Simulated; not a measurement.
# The 2H-MoS2 bilayer (2H stacking) under a gate, part 2 of 2

Wanted: Fermi level and gate voltage of the 2H-MoS2 bilayer (2H stacking) as it is charged.

Plane-wave DFT, PBE-D3(BJ), built-in PAW (the session's first sound run).

So far. Step 9 (Gated layer, added electrons -10×10¹³ per cm²): Against the uncharged case this takes -8.37 V.

## Step 12: Relaxing the charged layer, added electrons 10×10¹³ per cm²

input.yaml reads:

```yaml
crystal:
  lattice:
    - [3.1517585447, 0.0, 0.0]
    - [-1.5758792724, 2.7295029663, 0.0]
    - [0.0, 0.0, 48.6948046887]
  atoms:
    - { symbol: S, position: [0.3333333333, 0.6666666667, 0.4055874159] }
    - { symbol: Mo, position: [0.0, 0.0, 0.4377793219] }
    - { symbol: S, position: [0.3333333333, 0.6666666667, 0.4699398516] }
    - { symbol: S, position: [0.0, 0.0, 0.5300601484] }
    - { symbol: Mo, position: [0.3333333333, 0.6666666667, 0.5622206781] }
    - { symbol: S, position: [0.0, 0.0, 0.5944125841] }
  periodic: [true, true, false]
  symmetry: { detect: true }
total_charge: -0.086027
kpoints:
  mp_grid: { grid: [18, 18, 1] }
hamiltonian:
  xc: pbe
  dispersion: d3bj
scf:
  occupations: { method: fermi_dirac, width: 0.05 }
  convergence: { dr2_threshold: 1.0e-09 }
relax:
  f_tol: 0.003
  max_steps: 50
  constraints: [{ site: 3, fix: z }]
external_charges:
  - { charge: 0, barrier: 10, axis: 3, height: 32.445, sigma: 0.25 }
  - { charge: 0.086027, axis: 3, height: 33.945, sigma: 0.5 }
output:
  write_potential: true
  write_density: true
  volumetric_format: npy
```

Launch:

```console
$ dft run input.yaml --threads 8 --pin off --max-ram 12288MiB --backend cpu --events-out ev --progress --plain --runs-dir out
```

The job ended after 31 s (8 threads of Arm Neoverse V2, shared host; peak memory 1.1 GiB; 4 min of CPU time).

Step by step:

```
step  energy less that of the first step (eV)  largest force component (eV/Å)
   1                                   0.0000                          0.0813
   2                                  -0.0009                          0.0285
   3                                  -0.0010                          0.0037
   4                                  -0.0010                          0.0019
```

Forces are held to the 6 operations that the run works with; a distortion that breaks them can't arise in this run.

The atoms that moved most (Å):

```
atom     dx     dy     dz  length
  S3  0.000  0.000  0.022   0.022
 Mo2  0.000  0.000  0.021   0.021
  S1  0.000  0.000  0.021   0.021
  S6  0.000  0.000  0.013   0.013
 Mo5  0.000  0.000  0.009   0.009
```

Final coordinates:

```cif
data_structure
_symmetry_space_group_name_H-M 'P 1'
_symmetry_Int_Tables_number 1
_cell_length_a 3.1518
_cell_length_b 3.1518
_cell_length_c 48.6948
_cell_angle_alpha 90.000
_cell_angle_beta 90.000
_cell_angle_gamma 120.000
_cell_volume 418.91
loop_
_atom_site_label
_atom_site_type_symbol
_atom_site_fract_x
_atom_site_fract_y
_atom_site_fract_z
_atom_site_occupancy
S1 S 0.33333 0.66667 0.40602 1
Mo2 Mo 0.00000 0.00000 0.43822 1
S3 S 0.33333 0.66667 0.47040 1
S4 S 0.00000 0.00000 0.53006 1
Mo5 Mo 0.33333 0.66667 0.56241 1
S6 S 0.00000 0.00000 0.59469 1
```

Numbers from this step:

| Property | Result |
| --- | --- |
| energy at zero smearing | -13527.8703 eV |
| potential beyond the upper barrier and gate, less the barrier, from the Fermi level | -2.871 eV |

The relaxation took 4 steps and lowered the energy by 0.0010 eV; the largest force on the free atoms ends at 0.0019 eV/Å.

## Step 13: The same run with other settings

This step: plane-wave DFT, PBE-D3(BJ), built-in PAW, but for the change named below.

A run with a changed input: it repeats the earlier run at 1 × 10¹³ added electrons per cm² with hamiltonian.pseudopotentials to kind: paw_fr and magnetization to noncollinear: true, spin_orbit: true.

input.yaml reads:

```yaml
crystal:
  lattice:
    - [3.1517585447, 0.0, 0.0]
    - [-1.5758792724, 2.7295029663, 0.0]
    - [0.0, 0.0, 48.6948046887]
  atoms:
    - { symbol: S, position: [0.3333333333, 0.6666666667, 0.4055874159] }
    - { symbol: Mo, position: [0.0, 0.0, 0.4377793219] }
    - { symbol: S, position: [0.3333333333, 0.6666666667, 0.4699398516] }
    - { symbol: S, position: [0.0, 0.0, 0.5300601484] }
    - { symbol: Mo, position: [0.3333333333, 0.6666666667, 0.5622206781] }
    - { symbol: S, position: [0.0, 0.0, 0.5944125841] }
  periodic: [true, true, false]
  symmetry: { detect: true }
total_charge: -0.008603
kpoints:
  mp_grid: { grid: [54, 54, 1] }
hamiltonian:
  xc: pbe
  dispersion: d3bj
  pseudopotentials: { kind: paw_fr }
scf:
  occupations: { method: fermi_dirac, width: 0.02585 }
  convergence: { dr2_threshold: 1.0e-10 }
output:
  forces: true
  eigenvalues: true
  write_potential: true
  write_density: true
  volumetric_format: npy
external_charges:
  - { charge: 0, barrier: 10, axis: 3, height: 32.445, sigma: 0.25 }
  - { charge: 0.008603, axis: 3, height: 33.945, sigma: 0.5 }
magnetization:
  noncollinear: true
  spin_orbit: true
```

Run time: 12 min. Hardware: 8 threads; peak memory 11 GiB; 1.5 h of CPU time.

This step gave:

```yaml
energy_at_zero_smearing: -13530.1884 eV
potential_beyond_the_upper_barrier_and_gate_less_the_barrier_from_the_fermi_level: 3.487 eV
```

```
                                                                                quantity  this run  earlier run  difference
potential beyond the upper barrier and gate, less the barrier, from the Fermi level (eV)     3.487        3.483      0.0038
```

Nothing in the table moves by 0.01 in its unit. The run took 17 SCF cycles against 18.

## Step 14: A changed input

This step: plane-wave DFT, PBE-D3(BJ), built-in PAW.

Another changed input: it repeats the earlier run at 1 × 10¹³ added electrons per cm² with scf.mixing.preconditioner to kerker_dos and kpoints.mp_grid.grid from [54, 54, 1] to [18, 18, 1].

input.yaml, as its differences from that of step 13:

```diff
@@ -16,3 +16,3 @@
 kpoints:
-  mp_grid: { grid: [54, 54, 1] }
+  mp_grid: { grid: [18, 18, 1] }
 hamiltonian:
@@ -20,3 +20,2 @@
   dispersion: d3bj
-  pseudopotentials: { kind: paw_fr }
 scf:
@@ -24,2 +23,3 @@
   convergence: { dr2_threshold: 1.0e-10 }
+  mixing: { preconditioner: kerker_dos }
 output:
@@ -33,4 +33 @@
   - { charge: 0.008603, axis: 3, height: 33.945, sigma: 0.5 }
-magnetization:
-  noncollinear: true
-  spin_orbit: true
```

It took 17 s on 8 threads; peak memory 1.1 GiB; 2.2 min of CPU time.

```
                                                                                quantity  this run  earlier run  difference
potential beyond the upper barrier and gate, less the barrier, from the Fermi level (eV)     3.483        3.483      3.0e-4
```

Nothing in the table moves by 0.01 in its unit. The run took 30 SCF cycles against 18.

The change did no harm here.

## Step 15: Summary of results

- gap with uncharged gates: 1.21 eV
- gate voltage at 10×10¹³ holes per cm²: -8.37 V
- gate voltage at 10×10¹³ electrons per cm²: +7.75 V
- total capacitance near 6.5×10¹³ holes per cm²: 2.07 µF/cm²

What this shows: Putting 10×10¹³ holes per cm² on the layer takes -8.37 V on the gate; how far the Fermi level moves against the bands is taken for single layers without spin and with an even electron count alone. Between the first holes and the first electrons the voltage runs over 2.70 V: the drop across the plates for that charge, plus the way of the Fermi level through the region of the 1.21 eV gap. The zero of the voltage lies where the smearing puts the uncharged Fermi level. Plates 5 Å apart would give 1.77 µF/cm² in vacuum; the computed total runs from 1.2 to 2.28 µF/cm². A value over that of the plates means that the screening charge has its centre outside the outer atoms; a low density of states works the other way. Few carriers sample few k-points, so the slopes at the lowest densities depend on the mesh and on the temperature. The gates are charged sheets behind model barriers, not atoms. Spin-orbit coupling enters in a check alone.

[Logs are printed without paths, hosts, clocks, repeated set-up lines and the standing remarks that a program may print on its own settings, such as how far it seeks lower states.]

[Hosts, paths, dates, database ids (printed as entryN), source tags and the programs' standing remarks are cut or masked in the printed files.]

[Maps of the electrostatic potential energy from the program leave out the sawtooth potential of an applied field or a dipole correction, so their vacuum need not be flat; planar profiles and work functions include it.]
